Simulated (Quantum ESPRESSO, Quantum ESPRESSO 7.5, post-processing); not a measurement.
# Ga2S2, 1 layer, stepped through biaxial strain

Wanted: a table for Ga2S2, 1 layer against biaxial strain, and what can be fitted to it.

Method: plane-wave DFT, PBE, GBRV ultrasoft pseudopotentials, in Quantum ESPRESSO 7.5.

Report form: the programs' logs are mostly left out.

## Step 1: Set-up

The cell holds 4 atoms: 2 S and 2 Ga. Its edges and angles: a = 3.588 Å, b = 3.588 Å, c = 19.439 Å, α = 90.0°, β = 90.0°, γ = 120.0°. It derives from Ga2S2. Vacuum lies along c.

Set-up: Cell and atoms are first relaxed; each strained cell is then held and the atoms relax in it. A periodic run with 15 Å of vacuum in the starting cell gives the vacuum levels, and bands follow along a path.

Members -2, -1, 0, 1 and 2 took the same steps and show in the table alone.

## Step 2: Relaxing cell and ions of the reference

What the set-up leaves free in this member is relaxed.

ref.relax.in

```
&control
  prefix = 'ref.relax'
  outdir = './out'
  pseudo_dir = './pseudo'
  nstep = 80
  forc_conv_thr = 0.0004
  calculation = 'vc-relax'
  etot_conv_thr = 1e-06
/
&system
  ibrav = 0
  nat = 4
  ntyp = 2
  ecutwfc = 50
  ecutrho = 250
  occupations = 'smearing'
  smearing = 'fd'
  degauss = 0.004
/
&electrons
  conv_thr = 1e-09
  mixing_beta = 0.4
  electron_maxstep = 120
  mixing_mode = 'plain'
/
&ions
/
&cell
  cell_dofree = '2Dxy'
  press_conv_thr = 0.3
/
ATOMIC_SPECIES
  S   32.0600  s_pbe_v1.4.uspp.F.UPF
  Ga  69.7230  ga_pbe_v1.4.uspp.F.UPF
CELL_PARAMETERS angstrom
  3.58800000000000 0.00000000000000 0.00000000000000
  -1.79400000000000 3.10729914877857 0.00000000000000
  0.00000000000000 0.00000000000000 19.43875161038084
ATOMIC_POSITIONS crystal
  S   0.333333333300 0.666666666700 0.385827246025
  Ga  0.000000000000 0.000000000000 0.437238767980
  Ga  0.000000000000 0.000000000000 0.562761232020
  S   0.333333333300 0.666666666700 0.614172753975
K_POINTS automatic
  12 12 1 0 0 0
```

Launch:

```
$ OMP_NUM_THREADS=1 mpirun -n 4 pw.x -nk 4 -in ref.relax.in > ref.relax.out
```

It took 6.5 min on 4 MPI ranks of Arm Neoverse V1, shared host; peak memory 0.77 GiB.

Relaxation path:

```tsv
step	energy less that of the first step (eV)	largest force (eV/Å)	volume (Å³)
1	0.0000	0.9326	216.72
2	-0.0534	0.5980	218.09
3	-0.0799	0.3086	219.58
4	-0.0933	0.3679	221.02
5	-0.1019	0.3095	222.16
6	-0.1068	0.1369	222.76
7	-0.1079	0.0227	222.69
8	-0.1082	0.0281	222.48
9	-0.1084	0.0410	222.09
10	-0.1087	0.0484	221.53
11	-0.1090	0.0283	221.06
12	-0.1090	0.0063	220.99
13	-0.1090	0.0007	221.05
14	-0.1110	0.0004	221.05
```

```tsv
cell as run	before	after	change
a (Å)	3.588	3.624	+1.0 %
b (Å)	3.588	3.624	+1.0 %
```

The atoms that moved most (Å, along periodic axes as changes of fractional coordinates times the final cell, across vacuum about the mean position):

```tsv
atom	dx	dy	dz	length
S1	0.000	0.000	-0.104	0.104
S4	0.000	0.000	0.104	0.104
Ga3	0.000	0.000	0.016	0.016
Ga2	0.000	0.000	-0.016	0.016
```

Final coordinates:

```xyz
4
Lattice="3.6236 0.0000 0.0000 -1.8118 3.1382 0.0000 0.0000 0.0000 19.4388" Properties=species:S:1:pos:R:3
S     0.0000    2.0921    7.3962
Ga    0.0000    0.0000    8.4836
Ga    0.0000    0.0000   10.9552
S     0.0000    2.0921   12.0426
```

 The last row is no step: it is a fresh SCF in the final cell with a new plane-wave basis, -2 meV from the row before.

Read from the output:

```
free energy  : -11960.4404 eV
Fermi energy : -0.0424 eV
```

## Step 3: Relaxation with pw.x, -4 %

m0.relax.in

```
&control
  prefix = 'm0.relax'
  outdir = './out'
  pseudo_dir = './pseudo'
  nstep = 40
  forc_conv_thr = 0.0003
  calculation = 'relax'
  tstress = .true.
/
&system
  ibrav = 0
  nat = 4
  ntyp = 2
  ecutwfc = 50
  ecutrho = 250
  occupations = 'smearing'
  smearing = 'fd'
  degauss = 0.002
/
&electrons
  conv_thr = 1e-09
  mixing_beta = 0.4
  electron_maxstep = 120
  mixing_mode = 'plain'
/
&ions
/
ATOMIC_SPECIES
  S   32.0600  s_pbe_v1.4.uspp.F.UPF
  Ga  69.7230  ga_pbe_v1.4.uspp.F.UPF
CELL_PARAMETERS angstrom
  3.47869385088000 0.00000000000000 0.00000000000000
  -1.73934692544000 3.01263724704000 0.00000000000000
  0.00000000000000 0.00000000000000 19.43875161000000
ATOMIC_POSITIONS crystal
  S   0.333333333300 0.666666666700 0.380485832200
  Ga  0.000000000000 0.000000000000 0.436426763900
  Ga  0.000000000000 0.000000000000 0.563573236100
  S   0.333333333300 0.666666666700 0.619514167800
K_POINTS automatic
  12 12 1 0 0 0
```

Launch:

```
$ OMP_NUM_THREADS=1 mpirun -n 4 pw.x -nk 4 -in m0.relax.in > m0.relax.out
```

It took 3.9 min on 4 MPI ranks; peak memory 0.73 GiB.

Step by step:

```tsv
step	energy less that of the first step (eV)	largest force (eV/Å)
1	0.0000	0.6840
2	-0.0283	0.4069
3	-0.0382	0.1570
4	-0.0402	0.1684
5	-0.0424	0.1460
6	-0.0449	0.0918
7	-0.0462	0.0109
8	-0.0462	0.0021
```

The atoms that moved most (Å):

```tsv
atom	dx	dy	dz	length
S1	0.000	0.000	-0.065	0.065
S4	0.000	0.000	0.065	0.065
```

The relaxed structure:

```cif
data_structure
_symmetry_space_group_name_H-M 'P 1'
_symmetry_Int_Tables_number 1
_cell_length_a 3.4787
_cell_length_b 3.4787
_cell_length_c 19.4388
_cell_angle_alpha 90.000
_cell_angle_beta 90.000
_cell_angle_gamma 120.000
_cell_volume 203.72
loop_
_atom_site_label
_atom_site_type_symbol
_atom_site_fract_x
_atom_site_fract_y
_atom_site_fract_z
_atom_site_occupancy
S1 S 0.33333 0.66667 0.37715 1
Ga2 Ga 0.00000 0.00000 0.43658 1
Ga3 Ga 0.00000 0.00000 0.56342 1
S4 S 0.33333 0.66667 0.62285 1
```

The relaxation lowers the energy by 12 meV an atom.

This step gave:

```
free energy  : -11960.3040 eV
Fermi energy : 0.5616 eV
```

## Step 4: SCF with pw.x, -4 %

The self-consistent run of this member.

m0.scf.in

```
&control
  prefix = 'm0.scf'
  outdir = './out'
  pseudo_dir = './pseudo'
  calculation = 'scf'
  tprnfor = .true.
/
&system
  ibrav = 0
  nat = 4
  ntyp = 2
  ecutwfc = 40
  ecutrho = 200
  occupations = 'smearing'
  smearing = 'fd'
  degauss = 0.002
  nbnd = 29
/
&electrons
  conv_thr = 1e-09
  mixing_beta = 0.4
  electron_maxstep = 120
  mixing_mode = 'plain'
/
ATOMIC_SPECIES
  S   32.0600  s_pbe_v1.4.uspp.F.UPF
  Ga  69.7230  ga_pbe_v1.4.uspp.F.UPF
CELL_PARAMETERS angstrom
  3.47869385088000 0.00000000000000 0.00000000000000
  -1.73934692544000 3.01263724704000 0.00000000000000
  0.00000000000000 0.00000000000000 19.43875161000000
ATOMIC_POSITIONS crystal
  S   0.333333333300 0.666666666700 0.377149530000
  Ga  0.000000000000 0.000000000000 0.436583958400
  Ga  0.000000000000 0.000000000000 0.563416041600
  S   0.333333333300 0.666666666700 0.622850470000
K_POINTS automatic
  12 12 1 0 0 0
```

Launch:

```
$ OMP_NUM_THREADS=1 mpirun -n 4 pw.x -nk 4 -in m0.scf.in > m0.scf.out
```

Elapsed: 30 s, on 4 MPI ranks; peak memory 0.44 GiB.

Read from the output:

```
free energy                          : -11960.2305 eV
Fermi energy                         : 0.843 eV
valence top, on the run's zero       : -1.221 eV
conduction bottom, on the run's zero : 1.534 eV
gap by band count                    : 2.756 eV
```

## Step 5: Electrostatic potential, -4 %

plot_num = 11 writes the bare and Hartree potential, from which vacuum levels or, in a crystal, the mean potential are read.

m0.pot.in

```
&inputpp
  prefix = 'm0.scf'
  outdir = './out'
  filplot = 'm0.pot.dat'
  plot_num = 11
/
```

Launch:

```
$ OMP_NUM_THREADS=1 mpirun -n 4 pp.x -in m0.pot.in > m0.pot.out
```

Wall time 0.98 s (4 MPI ranks); peak memory 0.09 GiB; 3.6 s of CPU time.

Numbers from this step:

```
slope of the potential above                                          : 5.87e-5 eV/Å
upper vacuum line continued to the top atoms, over the valence top    : 6.473 eV
slope of the potential below                                          : -5.74e-5 eV/Å
lower vacuum line continued to the bottom atoms, over the valence top : 6.473 eV
vacuum level at the upper face over the valence top of the mesh       : 6.473 eV
vacuum level at the lower face over the valence top of the mesh       : 6.473 eV
```

The potential energy, planar mean oscillates, so the rows of the table below give means over windows of 1 Å about each position, cut where the curve ends. Its maxima inside the range that stand out by 2 % of the span (Å: eV): 8.0: -7.72, 9.7: 2.91, 11.4: -7.72. Its minima: 7.5: -10.7, 8.4: -8.83, 11.0: -8.83, 12.0: -10.7.

Electrostatic potential energy of an electron; zero at the highest filled level of the SCF mesh. The potential energy, planar mean by z; means over each step:

```tsv
z (Å)	potential energy, planar mean (eV)
0	6.47
1	6.47
2	6.47
3	6.47
4	6.47
5	6.43
6	5.46
7	-5.12
8	-8.62
9	-3.37
10	0.926
11	-7.79
12	-8.93
13	2.64
14	6.30
15	6.46
16	6.47
17	6.47
18	6.47
19	6.47
```

## Step 6: Band structure, -4 %

Bands along a path place the edges.

m0.bands.in is the input of step 4 with these lines changed:

```diff
@@ -1,7 +1,6 @@
 &control
-  prefix = 'm0.scf'
+  prefix = 'm0.bands'
   outdir = './out'
   pseudo_dir = './pseudo'
-  calculation = 'scf'
-  tprnfor = .true.
+  calculation = 'bands'
 /
@@ -16,6 +15,6 @@
   degauss = 0.002
-  nbnd = 29
+  nbnd = 31
 /
 &electrons
-  conv_thr = 1e-09
+  conv_thr = 1e-07
   mixing_beta = 0.4
@@ -36,3 +35,7 @@
   S   0.333333333300 0.666666666700 0.622850470000
-K_POINTS automatic
-  12 12 1 0 0 0
+K_POINTS crystal_b
+4
+  0.0000000000 0.0000000000 0.0000000000 12
+  0.5000000000 0.0000000000 0.0000000000 12
+  0.3333333333 0.3333333333 0.0000000000 12
+  0.0000000000 0.0000000000 0.0000000000 1
```

Launch:

```
$ cp -r out/m0.scf.save out/m0.bands.save
$ cp out/m0.scf.xml out/m0.bands.xml
$ OMP_NUM_THREADS=1 mpirun -n 4 pw.x -nk 4 -in m0.bands.in > m0.bands.out
```

The job ended after 36 s (4 MPI ranks; peak memory 0.35 GiB; 2.4 min of CPU time).

Numbers from this step:

* valence top, on the run's zero: -1.223 eV
* gap by band count: 2.757 eV

Band numbers count within the set of bands kept for display. Electronic bands along the path, in eV, zero at the highest filled level of the SCF mesh; v1 is the highest filled band, c1 the lowest empty one:

```tsv
point	v4	v3	v2	v1	c1	c2	c3	c4
Γ	-0.24	-0.16	-0.16	-0.16	3.34	4.55	6.00	6.07
halfway	-2.23	-1.04	-0.89	-0.04	3.65	4.11	5.72	6.08
M	-1.76	-1.65	-1.46	-1.11	2.82	3.10	4.76	5.04
halfway	-2.66	-2.27	-1.56	-1.06	3.11	3.69	5.31	5.78
K	-3.58	-2.03	-1.44	-1.18	2.76	4.07	5.04	5.69
halfway	-2.14	-1.82	-1.57	-0.06	4.09	4.43	5.41	6.35
Γ	-0.24	-0.16	-0.16	-0.16	3.34	4.55	6.00	6.07
```

Along this path the valence top lies between K and Γ and the conduction bottom at K.

## Step 7: Relaxation with pw.x, -3 %

m1.relax.in

```
&control
  prefix = 'm1.relax'
  outdir = './out'
  pseudo_dir = './pseudo'
  nstep = 40
  forc_conv_thr = 0.0003
  calculation = 'relax'
  tstress = .true.
/
&system
  ibrav = 0
  nat = 4
  ntyp = 2
  ecutwfc = 50
  ecutrho = 250
  occupations = 'smearing'
  smearing = 'fd'
  degauss = 0.002
/
&electrons
  conv_thr = 1e-09
  mixing_beta = 0.4
  electron_maxstep = 120
  mixing_mode = 'plain'
/
&ions
/
ATOMIC_SPECIES
  S   32.0600  s_pbe_v1.4.uspp.F.UPF
  Ga  69.7230  ga_pbe_v1.4.uspp.F.UPF
CELL_PARAMETERS angstrom
  3.51493024516000 0.00000000000000 0.00000000000000
  -1.75746512258000 3.04401888503000 0.00000000000000
  0.00000000000000 0.00000000000000 19.43875161000000
ATOMIC_POSITIONS crystal
  S   0.333333333300 0.666666666700 0.380485832200
  Ga  0.000000000000 0.000000000000 0.436426763900
  Ga  0.000000000000 0.000000000000 0.563573236100
  S   0.333333333300 0.666666666700 0.619514167800
K_POINTS automatic
  12 12 1 0 0 0
```

Launch:

```
$ OMP_NUM_THREADS=1 mpirun -n 4 pw.x -nk 4 -in m1.relax.in > m1.relax.out
```

The job ended after 3.5 min (4 MPI ranks; peak memory 0.75 GiB).

Step by step:

```tsv
step	energy less that of the first step (eV)	largest force (eV/Å)
1	0.0000	0.4898
2	-0.0147	0.3001
3	-0.0204	0.1131
4	-0.0214	0.1227
5	-0.0226	0.1078
6	-0.0240	0.0704
7	-0.0248	0.0072
```

The atoms that moved most (Å):

```tsv
atom	dx	dy	dz	length
S1	0.000	0.000	-0.048	0.048
S4	0.000	0.000	0.048	0.048
```

Final coordinates:

```xyz
4
Lattice="3.5149 0.0000 0.0000 -1.7575 3.0440 0.0000 0.0000 0.0000 19.4388" Properties=species:S:1:pos:R:3
S     0.0000    2.0293    7.3479
Ga    0.0000    0.0000    8.4863
Ga    0.0000    0.0000   10.9525
S     0.0000    2.0293   12.0909
```

The relaxation lowers the energy by 6 meV an atom.

Numbers from this step:

```
free energy  : -11960.3637 eV
Fermi energy : 0.3802 eV
```

## Step 8: Self-consistent run, -3 %

m1.scf.in

```
&control
  prefix = 'm1.scf'
  outdir = './out'
  pseudo_dir = './pseudo'
  calculation = 'scf'
  tprnfor = .true.
/
&system
  ibrav = 0
  nat = 4
  ntyp = 2
  ecutwfc = 40
  ecutrho = 200
  occupations = 'smearing'
  smearing = 'fd'
  degauss = 0.002
  nbnd = 29
/
&electrons
  conv_thr = 1e-09
  mixing_beta = 0.4
  electron_maxstep = 120
  mixing_mode = 'plain'
/
ATOMIC_SPECIES
  S   32.0600  s_pbe_v1.4.uspp.F.UPF
  Ga  69.7230  ga_pbe_v1.4.uspp.F.UPF
CELL_PARAMETERS angstrom
  3.51493024516000 0.00000000000000 0.00000000000000
  -1.75746512258000 3.04401888503000 0.00000000000000
  0.00000000000000 0.00000000000000 19.43875161000000
ATOMIC_POSITIONS crystal
  S   0.333333333300 0.666666666700 0.378002161400
  Ga  0.000000000000 0.000000000000 0.436564027400
  Ga  0.000000000000 0.000000000000 0.563435972600
  S   0.333333333300 0.666666666700 0.621997838600
K_POINTS automatic
  12 12 1 0 0 0
```

Launch:

```
$ OMP_NUM_THREADS=1 mpirun -n 4 pw.x -nk 4 -in m1.scf.in > m1.scf.out
```

The job ended after 29 s (4 MPI ranks; peak memory 0.53 GiB; 1.9 min of CPU time).

Numbers from this step:

```
free energy                          : -11960.2902 eV
Fermi energy                         : 0.6068 eV
valence top, on the run's zero       : -1.260 eV
conduction bottom, on the run's zero : 1.488 eV
gap by band count                    : 2.748 eV
```

## Step 9: Relaxation with pw.x, 3 %

m7.relax.in

```
&control
  prefix = 'm7.relax'
  outdir = './out'
  pseudo_dir = './pseudo'
  nstep = 40
  forc_conv_thr = 0.0003
  calculation = 'relax'
  tstress = .true.
/
&system
  ibrav = 0
  nat = 4
  ntyp = 2
  ecutwfc = 50
  ecutrho = 250
  occupations = 'smearing'
  smearing = 'fd'
  degauss = 0.002
/
&electrons
  conv_thr = 1e-09
  mixing_beta = 0.4
  electron_maxstep = 120
  mixing_mode = 'plain'
/
&ions
/
ATOMIC_SPECIES
  S   32.0600  s_pbe_v1.4.uspp.F.UPF
  Ga  69.7230  ga_pbe_v1.4.uspp.F.UPF
CELL_PARAMETERS angstrom
  3.73234861084000 0.00000000000000 0.00000000000000
  -1.86617430542000 3.23230871297000 0.00000000000000
  0.00000000000000 0.00000000000000 19.43875161000000
ATOMIC_POSITIONS crystal
  S   0.333333333300 0.666666666700 0.380485832200
  Ga  0.000000000000 0.000000000000 0.436426763900
  Ga  0.000000000000 0.000000000000 0.563573236100
  S   0.333333333300 0.666666666700 0.619514167800
K_POINTS automatic
  12 12 1 0 0 0
```

Launch:

```
$ OMP_NUM_THREADS=1 mpirun -n 4 pw.x -nk 4 -in m7.relax.in > m7.relax.out
```

It took 4.4 min on 4 MPI ranks; peak memory 0.8 GiB; 17 min of CPU time.

Step by step:

```tsv
step	energy less that of the first step (eV)	largest force (eV/Å)
1	0.0000	0.3836
2	-0.0094	0.2632
3	-0.0141	0.1567
4	-0.0159	0.1030
5	-0.0168	0.1238
6	-0.0178	0.1146
7	-0.0190	0.0613
8	-0.0192	0.0117
9	-0.0192	0.0030
```

The atoms that moved most (Å):

```tsv
atom	dx	dy	dz	length
S4	0.000	0.000	-0.050	0.050
S1	0.000	0.000	0.050	0.050
```

The relaxed structure:

```xyz
4
Lattice="3.7323 0.0000 0.0000 -1.8662 3.2323 0.0000 0.0000 0.0000 19.4388" Properties=species:S:1:pos:R:3
S     0.0000    2.1549    7.4457
Ga    0.0000    0.0000    8.4816
Ga    0.0000    0.0000   10.9572
S     0.0000    2.1549   11.9930
```

The relaxation lowers the energy by 5 meV an atom.

Read from the output:

- free energy: -11960.3864 eV
- Fermi energy: -0.625 eV

## Step 10: Self-consistent run, 3 %

m7.scf.in

```
&control
  prefix = 'm7.scf'
  outdir = './out'
  pseudo_dir = './pseudo'
  calculation = 'scf'
  tprnfor = .true.
/
&system
  ibrav = 0
  nat = 4
  ntyp = 2
  ecutwfc = 40
  ecutrho = 200
  occupations = 'smearing'
  smearing = 'fd'
  degauss = 0.002
  nbnd = 29
/
&electrons
  conv_thr = 1e-09
  mixing_beta = 0.4
  electron_maxstep = 120
  mixing_mode = 'plain'
/
ATOMIC_SPECIES
  S   32.0600  s_pbe_v1.4.uspp.F.UPF
  Ga  69.7230  ga_pbe_v1.4.uspp.F.UPF
CELL_PARAMETERS angstrom
  3.73234861084000 0.00000000000000 0.00000000000000
  -1.86617430542000 3.23230871297000 0.00000000000000
  0.00000000000000 0.00000000000000 19.43875161000000
ATOMIC_POSITIONS crystal
  S   0.333333333300 0.666666666700 0.383034341400
  Ga  0.000000000000 0.000000000000 0.436324178000
  Ga  0.000000000000 0.000000000000 0.563675822000
  S   0.333333333300 0.666666666700 0.616965658600
K_POINTS automatic
  12 12 1 0 0 0
```

Launch:

```
$ OMP_NUM_THREADS=1 mpirun -n 4 pw.x -nk 4 -in m7.scf.in > m7.scf.out
```

Run time: 31 s. Hardware: 4 MPI ranks; peak memory 0.47 GiB.

Numbers from this step:

| Quantity | Value |
| --- | --- |
| free energy | -11960.3132 eV |
| Fermi energy | -0.7706 eV |
| valence top, on the run's zero | -1.457 eV |
| conduction bottom, on the run's zero | 0.2640 eV |
| gap by band count | 1.721 eV |

## Step 11: Relaxation with pw.x, 4 %

m8.relax.in

```
&control
  prefix = 'm8.relax'
  outdir = './out'
  pseudo_dir = './pseudo'
  nstep = 40
  forc_conv_thr = 0.0003
  calculation = 'relax'
  tstress = .true.
/
&system
  ibrav = 0
  nat = 4
  ntyp = 2
  ecutwfc = 50
  ecutrho = 250
  occupations = 'smearing'
  smearing = 'fd'
  degauss = 0.002
/
&electrons
  conv_thr = 1e-09
  mixing_beta = 0.4
  electron_maxstep = 120
  mixing_mode = 'plain'
/
&ions
/
ATOMIC_SPECIES
  S   32.0600  s_pbe_v1.4.uspp.F.UPF
  Ga  69.7230  ga_pbe_v1.4.uspp.F.UPF
CELL_PARAMETERS angstrom
  3.76858500512000 0.00000000000000 0.00000000000000
  -1.88429250256000 3.26369035096000 0.00000000000000
  0.00000000000000 0.00000000000000 19.43875161000000
ATOMIC_POSITIONS crystal
  S   0.333333333300 0.666666666700 0.380485832200
  Ga  0.000000000000 0.000000000000 0.436426763900
  Ga  0.000000000000 0.000000000000 0.563573236100
  S   0.333333333300 0.666666666700 0.619514167800
K_POINTS automatic
  12 12 1 0 0 0
```

Launch:

```
$ OMP_NUM_THREADS=1 mpirun -n 4 pw.x -nk 4 -in m8.relax.in > m8.relax.out
```

Run time: 5.4 min. Hardware: 4 MPI ranks; peak memory 0.81 GiB.

Step by step:

```tsv
step	energy less that of the first step (eV)	largest force (eV/Å)
1	0.0000	0.4914
2	-0.0155	0.3423
3	-0.0237	0.2108
4	-0.0270	0.1326
5	-0.0284	0.1589
6	-0.0301	0.1503
7	-0.0322	0.0925
8	-0.0328	0.0154
9	-0.0328	0.0053
```

The atoms that moved most (Å):

```tsv
atom	dx	dy	dz	length
S4	0.000	0.000	-0.066	0.066
S1	0.000	0.000	0.066	0.066
```

The relaxation lowers the energy by 8 meV an atom.

Read from the output:

| Item | Value |
| --- | --- |
| free energy | -11960.3442 eV |
| Fermi energy | -0.8724 eV |

## Step 12: SCF with pw.x, 4 %

m8.scf.in

```
&control
  prefix = 'm8.scf'
  outdir = './out'
  pseudo_dir = './pseudo'
  calculation = 'scf'
  tprnfor = .true.
/
&system
  ibrav = 0
  nat = 4
  ntyp = 2
  ecutwfc = 40
  ecutrho = 200
  occupations = 'smearing'
  smearing = 'fd'
  degauss = 0.002
  nbnd = 29
/
&electrons
  conv_thr = 1e-09
  mixing_beta = 0.4
  electron_maxstep = 120
  mixing_mode = 'plain'
/
ATOMIC_SPECIES
  S   32.0600  s_pbe_v1.4.uspp.F.UPF
  Ga  69.7230  ga_pbe_v1.4.uspp.F.UPF
CELL_PARAMETERS angstrom
  3.76858500512000 0.00000000000000 0.00000000000000
  -1.88429250256000 3.26369035096000 0.00000000000000
  0.00000000000000 0.00000000000000 19.43875161000000
ATOMIC_POSITIONS crystal
  S   0.333333333300 0.666666666700 0.383897585900
  Ga  0.000000000000 0.000000000000 0.436282534800
  Ga  0.000000000000 0.000000000000 0.563717465200
  S   0.333333333300 0.666666666700 0.616102414100
K_POINTS automatic
  12 12 1 0 0 0
```

Launch:

```
$ OMP_NUM_THREADS=1 mpirun -n 4 pw.x -nk 4 -in m8.scf.in > m8.scf.out
```

Run time: 32 s. Hardware: 4 MPI ranks; peak memory 0.63 GiB; 2.1 min of CPU time.

Numbers from this step:

| Quantity | Value |
| --- | --- |
| free energy | -11960.2710 eV |
| Fermi energy | -0.7724 eV |
| valence top, on the run's zero | -1.503 eV |
| conduction bottom, on the run's zero | 0.01144 eV |
| gap by band count | 1.514 eV |

## Step 13: The series side by side

The series in one table, energies over the lowest:

```tsv
biaxial strain	energy (eV)	gap along the path (eV)	upper vacuum level over the valence top of the mesh (eV)	lower vacuum level over that top (eV)
-4 %	0.1364	2.757	6.473	6.473
-3 %	0.0767	2.741	6.419	6.419
-2 %	0.0348	2.662	6.361	6.361
-1 %	0.0096	2.583	6.3	6.3
0 %	0.0000	2.401	6.241	6.241
1 %	0.0049	2.165	6.188	6.188
2 %	0.0232	1.94	6.143	6.143
3 %	0.0539	1.721	6.102	6.102
4 %	0.0961	1.514	6.068	6.068
```

## Step 14: A check by hand

A parabola through the energies within ±2 % has E = 72.50 eV × ε² -0.279 eV × ε; for the curvature, over A = 11.372 Å² this is 72.50 × 1/11.372 × 16.02 = 102 N/m.

## Step 15: What came out

| Quantity | Value |
| --- | --- |
| C11 + C12 | 102 N/m |
| gap along the path, at -4 % and at 4 % | 2.76, 1.51 eV |
| upper vacuum level over the valence top of the mesh, at -4 % and at 4 % | 6.47, 6.07 eV |
| lower vacuum level over that top, at -4 % and at 4 % | 6.47, 6.07 eV |

What this shows: The series holds 9 members; C11 + C12: 102 N/m (PBE, GBRV ultrasoft). The energy is lowest near zero strain. From -4 % to 4 % the gap along the path falls from 2.76 to 1.51 eV. From -4 % to 4 % the upper vacuum level over the valence top of the mesh falls from 6.47 to 6.07 eV. From -4 % to 4 % the lower vacuum level over that top falls from 6.47 to 6.07 eV. Semilocal gaps are too small; the 1×1 cell can't ripple over many cells under compression as a free sheet would. No spin-orbit coupling.

[Logs are printed without paths, hosts, clocks, repeated set-up lines and the standing remarks that a program may print on its own settings, such as how far it seeks lower states.]

[Hosts, paths, dates, database ids (printed as entryN), source tags and the programs' standing remarks are cut or masked in the printed files.]

[Maps of the electrostatic potential energy from the unnamed code leave out the sawtooth potential of an applied field or a dipole correction, so their vacuum need not be flat; planar profiles and work functions include it.]
